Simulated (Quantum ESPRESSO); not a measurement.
# Angle-resolved view of the (110) face of bcc Mo (8-atom slab), part 3 of 5

Wanted: the bands by layer, the work function or ionisation potential, and valence spectra of the (110) face of bcc Mo (8-atom slab).

Quantum ESPRESSO 7.5; DFT, PBEsol, plane waves, ultrasoft GBRV pseudopotentials, scalar-relativistic.

So far, work function, upper face (eV): step 4 (planar potential and vacuum level) 4.67.

## Step 5: Projected DOS and spectra

projwfc.x splits the states by atom and shell, which the spectra need, since each shell has its own cross section.

projwfc.in reads:

```
&projwfc
  prefix = 'pes'
  outdir = './tmp'
  filpdos = 'pes'
  ngauss = 0
  degauss = 0.01102
  DeltaE = 0.05
  Emin = -18.96
  Emax = 23.04
/
```

Launch:

```bash
$ OMP_NUM_THREADS=1 mpirun -n 4 projwfc.x -in projwfc.in > projwfc.out
```

Log:

```text
[banner, memory and clock lines left out]
Program PROJWFC v.7.5 starts

          URL

     ./tmp/pes.save/

     IMPORTANT: XC functional enforced from input :
     Exchange-correlation= PBESOL
                           (   1   4  10   8   0   0   0)
     Any further DFT definition will be discarded
     Please, verify this is what you really want

     Check: negative core charge=   -0.000001

     negative rho (up, down):  3.411E-03 0.000E+00

     Gaussian broadening (read from input): ngauss,degauss=   0    0.011020

     Calling projwave ....
     one sub-group per band group will be used

     linear algebra parallelized on   4 procs

  Problem Sizes
  natomwfc =          104
  nx       =           52
  nbnd     =           65
  nkstot   =           73
  npwx     =         1607
  nkb      =          144

     Atomic states used for projection
     (read from pseudopotential files):

     state #   1: atom   1 (Mo ), wfc  1 (l=0 m= 1)
     state #   2: atom   1 (Mo ), wfc  2 (l=1 m= 1)
     state #   3: atom   1 (Mo ), wfc  2 (l=1 m= 2)
     state #   4: atom   1 (Mo ), wfc  2 (l=1 m= 3)
     state #   5: atom   1 (Mo ), wfc  3 (l=2 m= 1)
     state #   6: atom   1 (Mo ), wfc  3 (l=2 m= 2)
     state #   7: atom   1 (Mo ), wfc  3 (l=2 m= 3)
     state #   8: atom   1 (Mo ), wfc  3 (l=2 m= 4)
     state #   9: atom   1 (Mo ), wfc  3 (l=2 m= 5)
     state #  10: atom   1 (Mo ), wfc  4 (l=0 m= 1)
     state #  11: atom   1 (Mo ), wfc  5 (l=1 m= 1)
     state #  12: atom   1 (Mo ), wfc  5 (l=1 m= 2)
     state #  13: atom   1 (Mo ), wfc  5 (l=1 m= 3)
     state #  14: atom   2 (Mo ), wfc  1 (l=0 m= 1)
     state #  15: atom   2 (Mo ), wfc  2 (l=1 m= 1)
     state #  16: atom   2 (Mo ), wfc  2 (l=1 m= 2)
[...]
state #  97: atom   8 (Mo ), wfc  3 (l=2 m= 2)
     state #  98: atom   8 (Mo ), wfc  3 (l=2 m= 3)
     state #  99: atom   8 (Mo ), wfc  3 (l=2 m= 4)
     state # 100: atom   8 (Mo ), wfc  3 (l=2 m= 5)
     state # 101: atom   8 (Mo ), wfc  4 (l=0 m= 1)
     state # 102: atom   8 (Mo ), wfc  5 (l=1 m= 1)
     state # 103: atom   8 (Mo ), wfc  5 (l=1 m= 2)
     state # 104: atom   8 (Mo ), wfc  5 (l=1 m= 3)

 k =   0.0000000000  0.0000000000  0.0000000000
==== e(   1) =   -50.17612 eV ====
     psi = 0.175*[#  14]+0.175*[#  79]+0.130*[#  27]+0.130*[#  66]+0.096*[#  40]
          +0.096*[#  53]+0.027*[#   1]+0.027*[#  92]+0.016*[#  49]+0.016*[#  62]
          +0.015*[#  36]+0.015*[#  75]+0.014*[#  11]+0.014*[# 102]+0.012*[#  10]
          +0.012*[# 101]+0.010*[#  23]+0.010*[#  88]+0.004*[#  24]+0.004*[#  89]

    |psi|^2 = 1.000
==== e(   2) =   -50.16522 eV ====
     psi = 0.245*[#  14]+0.245*[#  79]+0.107*[#  27]+0.107*[#  66]+0.039*[#   1]
          +0.039*[#  92]+0.034*[#  50]+0.034*[#  63]+0.020*[#  37]+0.020*[#  76]
          +0.017*[#  11]+0.017*[# 102]+0.013*[#  10]+0.013*[# 101]+0.011*[#  40]
          +0.011*[#  53]+0.006*[#  23]+0.006*[#  88]+0.005*[#  36]+0.005*[#  75]

    |psi|^2 = 1.000
==== e(   3) =   -50.11384 eV ====
     psi = 0.217*[#  40]+0.217*[#  53]+0.128*[#  14]+0.128*[#  79]+0.074*[#  37]
          +0.074*[#  76]+0.028*[#   1]+0.028*[#  92]+0.015*[#  50]+0.015*[#  63]
          +0.015*[#  24]+0.015*[#  89]+0.010*[#  27]+0.010*[#  66]+0.006*[#  11]
          +0.006*[# 102]+0.003*[#  10]+0.003*[# 101]+0.002*[#  49]+0.002*[#  62]

    |psi|^2 = 1.000
==== e(   4) =   -50.05196 eV ====
     psi = 0.176*[#  27]+0.176*[#  66]+0.096*[#  40]+0.096*[#  53]+0.082*[#  14]
          +0.082*[#  79]+0.042*[#  50]+0.042*[#  63]+0.037*[#  24]+0.037*[#  89]
          +0.033*[#   1]+0.033*[#  92]+0.026*[#  37]+0.026*[#  76]+0.002*[#  11]
          +0.002*[# 102]+0.001*[#  31]+0.001*[#  70]
    |psi|^2 = 1.000
==== e(   5) =   -49.98941 eV ====
     psi = 0.264*[#  27]+0.264*[#  66]+0.087*[#  40]+0.087*[#  53]+0.041*[#  50]
          +0.041*[#  63]+0.036*[#  24]+0.036*[#  89]+0.031*[#  14]+0.031*[#  79]
          +0.030*[#   1]+0.030*[#  92]+0.004*[#  36]+0.004*[#  75]+0.003*[#  31]
          +0.003*[#  70]
    |psi|^2 = 1.000
==== e(   6) =   -49.92811 eV ====
     psi = 0.316*[#  40]+0.316*[#  53]+0.111*[#  27]+0.111*[#  66]+0.018*[#   1]
          +0.018*[#  92]+0.016*[#  24]+0.016*[#  89]+0.014*[#  37]+0.014*[#  76]
          +0.007*[#  44]+0.007*[#  57]+0.006*[#  49]+0.006*[#  62]+0.004*[#  50]
          +0.004*[#  63]+0.003*[#  14]+0.003*[#  79]+0.003*[#  31]+0.003*[#  70]
          +0.003*[#  36]+0.003*[#  75]
    |psi|^2 = 1.000
==== e(   7) =   -49.84248 eV ====
     psi = 0.347*[#   1]+0.347*[#  92]+0.084*[#  14]+0.084*[#  79]+0.026*[#  24]
[...]
|psi|^2 = 1.000
==== e(   8) =   -49.84199 eV ====
     psi = 0.342*[#   1]+0.342*[#  92]+0.085*[#  14]+0.085*[#  79]+0.025*[#  24]
[...]
+0.004*[#  96]+0.003*[#  18]+0.003*[#  83]
    |psi|^2 = 1.000
==== e(   9) =   -24.84590 eV ====
     psi = 0.147*[#  41]+0.147*[#  54]+0.146*[#  28]+0.146*[#  67]+0.136*[#  15]
[...]
+0.001*[# 102]
    |psi|^2 = 1.000
==== e(  10) =   -24.77328 eV ====
     psi = 0.232*[#  15]+0.232*[#  80]+0.121*[#  28]+0.121*[#  67]+0.111*[#   2]
[...]
+0.001*[#  62]
    |psi|^2 = 1.000
==== e(  11) =   -24.57999 eV ====
     psi = 0.217*[#  41]+0.217*[#  54]+0.128*[#  15]+0.128*[#  80]+0.122*[#   2]
[...]
+0.004*[#  89]+0.001*[#  23]+0.001*[#  88]
    |psi|^2 = 1.000
==== e(  12) =   -24.30208 eV ====
     psi = 0.207*[#  28]+0.207*[#  67]+0.139*[#   2]+0.139*[#  93]+0.104*[#  41]
[...]
|psi|^2 = 1.000
==== e(  13) =   -24.00806 eV ====
     psi = 0.223*[#  28]+0.223*[#  67]+0.152*[#   2]+0.152*[#  93]+0.099*[#  41]
[...]
+0.001*[#  76]+0.001*[#  24]+0.001*[#  89]
    |psi|^2 = 1.000
==== e(  14) =   -23.90299 eV ====
     psi = 0.218*[#  16]+0.218*[#  81]+0.137*[#  29]+0.137*[#  68]+0.090*[#  42]
[...]
+0.004*[#  38]+0.004*[#  77]+0.003*[#  51]+0.003*[#  64]
    |psi|^2 = 1.000
==== e(  15) =   -23.88789 eV ====
     psi = 0.298*[#  16]+0.298*[#  81]+0.116*[#  29]+0.116*[#  68]+0.057*[#   3]
[...]
+0.003*[#  38]+0.003*[#  77]+0.001*[#  12]+0.001*[# 103]
    |psi|^2 = 1.000
==== e(  16) =   -23.80121 eV ====
     psi = 0.288*[#  42]+0.288*[#  55]+0.133*[#  16]+0.133*[#  81]+0.042*[#   3]
[...]
+0.006*[#  25]+0.006*[#  90]+0.001*[#  12]+0.001*[# 103]
    |psi|^2 = 1.000
[...]
+0.002*[#  62]
[...]
+0.002*[# 103]
[...]
+0.002*[#  90]
[...]
+0.002*[#  75]+0.001*[#  24]+0.001*[#  89]
[...]
+0.002*[#  69]
[...]
+0.002*[#  69]
[...]
+0.002*[#  12]+0.002*[# 103]
[...]
+0.003*[#  89]
[...]
+0.023*[#  56]+0.002*[#  17]+0.002*[#  82]
[...]
+0.011*[#  56]+0.002*[#  17]+0.002*[#  82]
[...]
+0.020*[#  65]+0.003*[#  39]+0.003*[#  78]
[...]
+0.010*[#  69]+0.002*[#  39]+0.002*[#  78]
[...]
+0.002*[#  38]+0.002*[#  77]+0.001*[#  42]+0.001*[#  55]
[...]
+0.009*[#  25]+0.009*[#  90]+0.002*[#  38]+0.002*[#  77]
[...]
psi = 0.474*[#   4]+0.474*[#  95]+0.025*[#  13]+0.025*[# 104]
[...]
psi = 0.474*[#   4]+0.474*[#  95]+0.025*[#  13]+0.025*[# 104]
[...]
+0.002*[#   1]+0.002*[#  92]
[...]
+0.001*[#  93]
[...]
+0.001*[#  21]+0.001*[#  86]
[...]
+0.001*[#  99]
[...]
+0.001*[#  67]
[...]
+0.002*[#  41]+0.002*[#  54]
[...]
+0.129*[#  61]+0.054*[#   9]+0.054*[# 100]
[...]
+0.098*[# 100]+0.014*[#  48]+0.014*[#  61]
[...]
+0.097*[# 100]+0.012*[#  35]+0.012*[#  74]
[...]
+0.117*[#  61]+0.035*[#  22]+0.035*[#  87]
[...]
+0.101*[#  61]+0.001*[#  22]+0.001*[#  87]
[...]
+0.079*[#  87]+0.017*[#  35]+0.017*[#  74]
[...]
+0.001*[#  92]
[...]
+0.095*[#  74]+0.012*[#  48]+0.012*[#  61]
[...]
+0.001*[#  23]+0.001*[#  88]
[...]
+0.001*[#  63]
[...]
+0.001*[#  92]
[...]
+0.001*[#  24]+0.001*[#  89]
[...]
+0.001*[#   5]+0.001*[#  96]
[...]
k =   0.0000000000  0.0883883200  0.0000000000
[...]
+0.003*[#  13]+0.003*[# 104]+0.002*[#  10]+0.002*[# 101]
[...]
+0.002*[# 102]+0.003*[# 104]+0.001*[#  26]+0.001*[#  91]
[...]
+0.001*[#  52]+0.001*[#  65]+0.001*[#  49]+0.001*[#  62]
[...]
+0.003*[#  70]+0.003*[#  75]+0.001*[#  52]+0.001*[#  65]
[...]
+0.001*[#  50]+0.001*[#  63]
[...]
+0.001*[#  37]+0.001*[#  76]
[...]
+0.001*[# 102]
[...]
+0.001*[#  17]+0.001*[#  82]
[...]
+0.001*[#  24]+0.001*[#  89]
[...]
+0.004*[#  38]+0.004*[#  77]+0.002*[#  51]+0.002*[#  64]
[...]
+0.003*[#  38]+0.003*[#  77]+0.001*[#  12]+0.001*[# 103]
[...]
+0.006*[#  25]+0.006*[#  90]+0.001*[#  12]+0.001*[# 103]
[...]
+0.002*[#  62]+0.002*[# 101]
[...]
+0.001*[#  23]+0.001*[#  28]+0.001*[#  67]+0.001*[#  88]
[...]
+0.001*[#  49]+0.001*[#  62]
[...]
+0.002*[#  12]+0.002*[# 103]
[...]
+0.002*[#  43]+0.002*[#  56]+0.001*[#  50]+0.001*[#  63]
[...]
+0.004*[#  28]+0.004*[#  67]+0.001*[#  24]+0.001*[#  89]
[...]
+0.002*[#  38]+0.002*[#  77]+0.001*[#  42]+0.001*[#  55]
[...]
+0.001*[#   2]+0.001*[#  93]
[...]
k =   0.0000000000  0.1767766400  0.0000000000
[...]
k =   0.0000000000  0.2651649600  0.0000000000
[...]
+0.002*[#  78]+0.001*[#  31]+0.001*[#  70]
[...]
+0.001*[#  46]+0.001*[#  59]+0.001*[#  72]
[...]
+0.001*[# 101]+0.001*[# 102]
[...]
+0.001*[#  88]+0.001*[#  43]+0.001*[#  56]
[...]
+0.001*[#  36]+0.001*[#  75]
[...]
+0.001*[#  38]+0.001*[#  77]+0.001*[#  22]+0.001*[#  87]
[...]
+0.001*[#  22]+0.001*[#  87]+0.001*[#  38]+0.001*[#  77]
[...]
+0.003*[#  25]+0.003*[#  90]+0.001*[#  48]+0.001*[#  61]
[...]
+0.001*[#  52]+0.001*[#  65]
[...]
+0.002*[#  25]+0.003*[#  51]+0.003*[#  64]+0.002*[#  90]
[...]
+0.002*[#  78]+0.002*[#
[... cut ...]
6]
[...]
+0.002*[#  59]+0.002*[#  70]+0.001*[#  12]+0.001*[# 103]
[...]
+0.002*[#  26]+0.002*[#  48]+0.002*[#  61]+0.002*[#  91]
[...]
+0.001*[#  66]+0.001*[#   1]+0.001*[#  92]
[...]
+0.001*[#  56]+0.001*[# 101]
[...]
+0.001*[#  87]
[...]
+0.001*[#  79]+0.001*[#  89]
[...]
+0.001*[#  37]+0.001*[#  76]+0.001*[#  94]
[...]
+0.001*[#  68]+0.001*[#   1]
[...]
+0.001*[#  28]+0.001*[#  67]+0.001*[#  81]+0.001*[#  95]
[...]
+0.001*[#  55]+0.001*[#  95]
[...]
+0.001*[#  80]
[...]
+0.001*[#  23]+0.001*[#  88]+0.001*[#  95]
[...]
+0.001*[# 101]
[...]
+0.001*[#  85]
[...]
+0.002*[#  62]
[...]
|psi|^2 = 0.998
==== e(  63) =    13.00669 eV ====
     psi = 0.156*[#  21]+0.156*[#  86]+0.131*[#   5]+0.131*[#  96]+0.037*[#  19]
[...]
+0.002*[#  74]+0.002*[# 101]+0.002*[# 103]
    |psi|^2 = 0.998
==== e(  64) =    13.04089 eV ====
     psi = 0.162*[#  21]+0.162*[#  86]+0.075*[#  46]+0.075*[#  59]+0.050*[#   5]
[...]
+0.001*[#  84]
    |psi|^2 = 0.997
==== e(  65) =    13.17960 eV ====
     psi = 0.128*[#  20]+0.128*[#  85]+0.091*[#  33]+0.091*[#  72]+0.060*[#  21]
[...]
+0.002*[#  12]+0.002*[# 103]
    |psi|^2 = 0.998

 k =  -0.5000000000  0.6187182400  0.0000000000
==== e(   1) =   -49.94858 eV ====
     psi = 0.406*[#  14]+0.406*[#  79]+0.029*[#  27]+0.029*[#  66]+0.022*[#  25]
[...]
+0.001*[#  32]
    |psi|^2 = 1.000
==== e(   2) =   -49.94851 eV ====
     psi = 0.409*[#  14]+0.409*[#  79]+0.028*[#  27]+0.028*[#  66]+0.022*[#  25]
[...]
+0.001*[#  11]+0.001*[#  92]+0.001*[# 102]+0.001*[#  32]+0.001*[#  71]

    |psi|^2 = 1.000
==== e(   3) =   -49.91813 eV ====
     psi = 0.204*[#  27]+0.204*[#  66]+0.199*[#  40]+0.199*[#  53]+0.035*[#  51]
          +0.035*[#  64]+0.030*[#  14]+0.030*[#  79]+0.014*[#  38]+0.014*[#  77]
          +0.006*[#  36]+0.006*[#  75]+0.005*[#  49]+0.005*[#  62]+0.001*[#  32]
          +0.001*[#  37]+0.001*[#  71]+0.001*[#  76]
    |psi|^2 = 1.000
==== e(   4) =   -49.91267 eV ====
     psi = 0.363*[#  27]+0.363*[#  66]+0.055*[#  40]+0.055*[#  53]+0.036*[#  14]
          +0.036*[#  79]+0.016*[#  38]+0.016*[#  77]+0.010*[#  36]+0.010*[#  75]
          +0.007*[#  51]+0.007*[#  64]+0.002*[#  45]+0.002*[#  50]+0.002*[#  58]
          +0.002*[#  63]+0.001*[#  19]+0.001*[#  23]+0.001*[#  49]+0.001*[#  62]
          +0.001*[#  24]+0.001*[#  84]+0.001*[#  88]+0.001*[#  89]
    |psi|^2 = 1.000
==== e(   5) =   -49.89952 eV ====
     psi = 0.235*[#  40]+0.235*[#  53]+0.221*[#  27]+0.221*[#  66]+0.011*[#  14]
          +0.011*[#  79]+0.010*[#  51]+0.010*[#  64]+0.006*[#  36]+0.006*[#  49]
          +0.006*[#  62]+0.006*[#  75]+0.003*[#  45]+0.003*[#  58]+0.002*[#  50]
          +0.002*[#  63]
```

The job ended after 5.3 s (4 MPI ranks of Arm Neoverse V2, shared host).

This step gave:

```yaml
zero_of_energy: Fermi level
share_of_occupied_states_in_no_projected_shell: 0.0025 of the occupied states in the window
dos_at_the_fermi_level: 5.542 states/eV/cell
```

The DOS has structure finer than the step of the table below, so its rows give means over 0.5 eV, whole bins alone (the curve runs from -8.93 to -0.129 eV). Peaks (eV: height): total -4.03: 11, -3.03: 14, -1.73: 14.3; Mo 4d -3.93: 8.64, -3.03: 13, -1.73: 11.6; Mo 5p -4.23: 1.41, -1.73: 2.24; Mo 5s -4.93: 1.37, -1.73: 0.392.

The DOS by E, zero at the Fermi level; means over each step; values in states/eV/cell:

| E (eV) | total | Mo 4d | Mo 5p | Mo 5s |
| --- | --- | --- | --- | --- |
| -8.0 | 0 | 0 | 0 | 0 |
| -7.5 | 0.00475 | 0 | 3.5e-4 | 0.00440 |
| -7.0 | 0.176 | 5.6e-4 | 0.0272 | 0.148 |
| -6.5 | 0.431 | 0.00512 | 0.117 | 0.309 |
| -6.0 | 0.685 | 0.0256 | 0.246 | 0.413 |
| -5.5 | 1.56 | 0.569 | 0.431 | 0.557 |
| -5.0 | 6.33 | 4.20 | 0.965 | 1.16 |
| -4.5 | 9.42 | 6.90 | 1.30 | 1.22 |
| -4.0 | 10.5 | 8.18 | 1.33 | 0.990 |
| -3.5 | 8.69 | 7.49 | 0.828 | 0.354 |
| -3.0 | 13.1 | 12.2 | 0.834 | 0.124 |
| -2.5 | 9.60 | 8.66 | 0.767 | 0.145 |
| -2.0 | 9.68 | 8.16 | 1.26 | 0.231 |
| -1.5 | 11.3 | 9.03 | 1.85 | 0.323 |
| -1.0 | 6.39 | 4.85 | 1.29 | 0.222 |
| -0.5 | 5.50 | 4.23 | 1.08 | 0.160 |

Sums over each group's atoms; a table of it gives point samples, which can step over narrow peaks. Table of DOS of the group by E, zero at the Fermi level; 7 of 15 lines; values in states/eV:

| E (eV) | other layers: Mo 4d | middle: Mo 4d | layer 2: Mo 4d | layer 3: Mo 4d | layer 1: Mo 4d | other layers: Mo 5p | middle: Mo 5p |
| --- | --- | --- | --- | --- | --- | --- | --- |
| -8.88 | 0 | 0 | 0 | 0 | 0 | 0 | 0 |
| -8.48 | 0 | 0 | 0 | 0 | 0 | 0 | 0 |
| -8.08 | 0 | 0 | 0 | 0 | 0 | 0 | 0 |
| -7.68 | 0 | 0 | 0 | 0 | 0 | 0 | 0 |
| -7.08 | 8.8e-5 | 2.0e-5 | 5.0e-5 | 1.2e-5 | 2.6e-5 | 0.00614 | 0.00425 |
| -6.68 | 0.00119 | 5.8e-4 | 6.7e-4 | 2.9e-4 | 2.3e-4 | 0.0295 | 0.0363 |
| -6.28 | 0.00349 | 0.00294 | 0.00160 | 0.00105 | 8.4e-4 | 0.0560 | 0.0531 |
| -5.88 | 0.0116 | 0.00951 | 0.00579 | 0.00352 | 0.00226 | 0.101 | 0.0715 |
| -5.48 | 0.132 | 0.113 | 0.0598 | 0.0568 | 0.0158 | 0.155 | 0.125 |
| -5.08 | 1.37 | 1.00 | 0.59 | 0.587 | 0.193 | 0.312 | 0.239 |
| -4.48 | 2.66 | 1.95 | 1.22 | 0.900 | 0.541 | 0.472 | 0.349 |
| -4.08 | 3.06 | 2.29 | 1.23 | 0.919 | 0.909 | 0.515 | 0.355 |
| -3.68 | 2.60 | 1.57 | 0.926 | 0.839 | 0.841 | 0.415 | 0.273 |
| -3.28 | 3.81 | 2.52 | 1.57 | 1.41 | 0.822 | 0.245 | 0.168 |
| -2.88 | 4.53 | 3.21 | 1.59 | 1.49 | 1.45 | 0.323 | 0.254 |
| -2.48 | 3.06 | 2.10 | 0.920 | 1.05 | 1.09 | 0.275 | 0.188 |
| -2.08 | 2.52 | 1.70 | 0.731 | 0.926 | 0.864 | 0.328 | 0.227 |
| -1.48 | 3.28 | 2.20 | 0.738 | 1.07 | 1.47 | 0.670 | 0.422 |
| -1.08 | 1.83 | 0.941 | 0.448 | 0.511 | 0.869 | 0.464 | 0.351 |
| -0.68 | 1.91 | 0.797 | 0.402 | 0.449 | 1.06 | 0.524 | 0.243 |
| -0.28 | 1.62 | 0.881 | 0.424 | 0.452 | 0.742 | 0.318 | 0.233 |

This run's widths, added to any smearing of the DOS itself: Gaussian 0.6 eV, Lorentzian 0.1 eV. Table of intensity by binding energy, zero at the Fermi level; values in % of the maximum within 13 eV:

| binding energy (eV) | 21.2 eV | 150 eV | 1486.7 eV | 2984.3 eV | 9251.7 eV |
| --- | --- | --- | --- | --- | --- |
| -1.0 | 0.855 | 0.918 | 0.828 | 0.840 | 0.847 |
| -0.5 | 3.26 | 3.56 | 3.11 | 3.13 | 3.08 |
| 0.0 | 23.0 | 25.3 | 21.8 | 22.0 | 21.4 |
| 0.5 | 43.3 | 48.2 | 40.6 | 41.0 | 41.1 |
| 1.0 | 54.5 | 60.4 | 51.6 | 52.2 | 53.2 |
| 1.5 | 79.7 | 84.0 | 78.3 | 79.5 | 78.7 |
| 2.0 | 78.5 | 80.2 | 78.3 | 79.2 | 75.6 |
| 2.5 | 83.8 | 85.3 | 82.9 | 82.9 | 74.8 |
| 3.0 | 99.2 | 98.9 | 99.4 | 99.5 | 88.5 |
| 3.5 | 76.4 | 77.0 | 77.5 | 79.0 | 80.0 |
| 4.0 | 72.2 | 74.5 | 74.6 | 78.4 | 95.9 |
| 4.5 | 60.1 | 60.9 | 64.6 | 69.8 | 96.8 |
| 5.0 | 35.3 | 35.5 | 39.7 | 44.6 | 72.1 |
| 5.5 | 9.67 | 10.3 | 12.0 | 14.9 | 32.8 |
| 6.0 | 1.76 | 2.58 | 3.06 | 4.98 | 17.8 |
| 6.5 | 0.775 | 1.38 | 1.65 | 3.01 | 12.3 |
| 7.0 | 0.476 | 0.760 | 0.911 | 1.59 | 6.32 |
| 7.5 | 0.334 | 0.389 | 0.422 | 0.560 | 1.49 |
| 8.0 | 0.256 | 0.270 | 0.278 | 0.310 | 0.500 |
| 8.5 | 0.205 | 0.214 | 0.218 | 0.237 | 0.343 |

Maxima picked by a test of local sharpness, so broad peaks and shoulders can be missing; peaks within 0.45 eV of a curve's cut are left out. Valence peaks, by row:

| photon energy (eV) | binding energy (eV) | height (% of the maximum within 13 eV) | main shell | its share (%) |
| --- | --- | --- | --- | --- |
| 21.2 | 3.954 | 72.33 | Mo 4d | 99.56 |
| 21.2 | 2.954 | 100 | Mo 4d | 99.82 |
| 21.2 | 1.704 | 84.72 | Mo 4d | 99.58 |
| 150 | 3.954 | 74.71 | Mo 4d | 96.13 |
| 150 | 2.904 | 100 | Mo 4d | 99.19 |
| 150 | 1.654 | 87.62 | Mo 4d | 98.28 |
| 1487 | 4.004 | 74.65 | Mo 4d | 95.13 |
| 1487 | 2.954 | 100 | Mo 4d | 98.83 |
| 1487 | 1.704 | 84.22 | Mo 4d | 97.3 |
| 2984 | 4.054 | 78.68 | Mo 4d | 88.83 |
| 2984 | 2.954 | 100 | Mo 4d | 97.45 |
| 2984 | 1.704 | 85.45 | Mo 4d | 94.25 |
| 9252 | 4.254 | 100 | Mo 4d | 54.78 |
| 9252 | 2.954 | 88.75 | Mo 4d | 89.18 |
| 9252 | 1.704 | 83.61 | Mo 4d | 78.05 |

(Part 3 of 5 ends here.)

[Logs are printed without paths, hosts, clocks, repeated set-up lines and the standing remarks that a program may print on its own settings, such as how far it seeks lower states.]

[Hosts, paths, dates, database ids (printed as entryN), source tags and the programs' standing remarks are cut or masked in the printed files.]

[Maps of the electrostatic potential energy from the unnamed code leave out the sawtooth potential of an applied field or a dipole correction, so their vacuum need not be flat; work functions include it.]
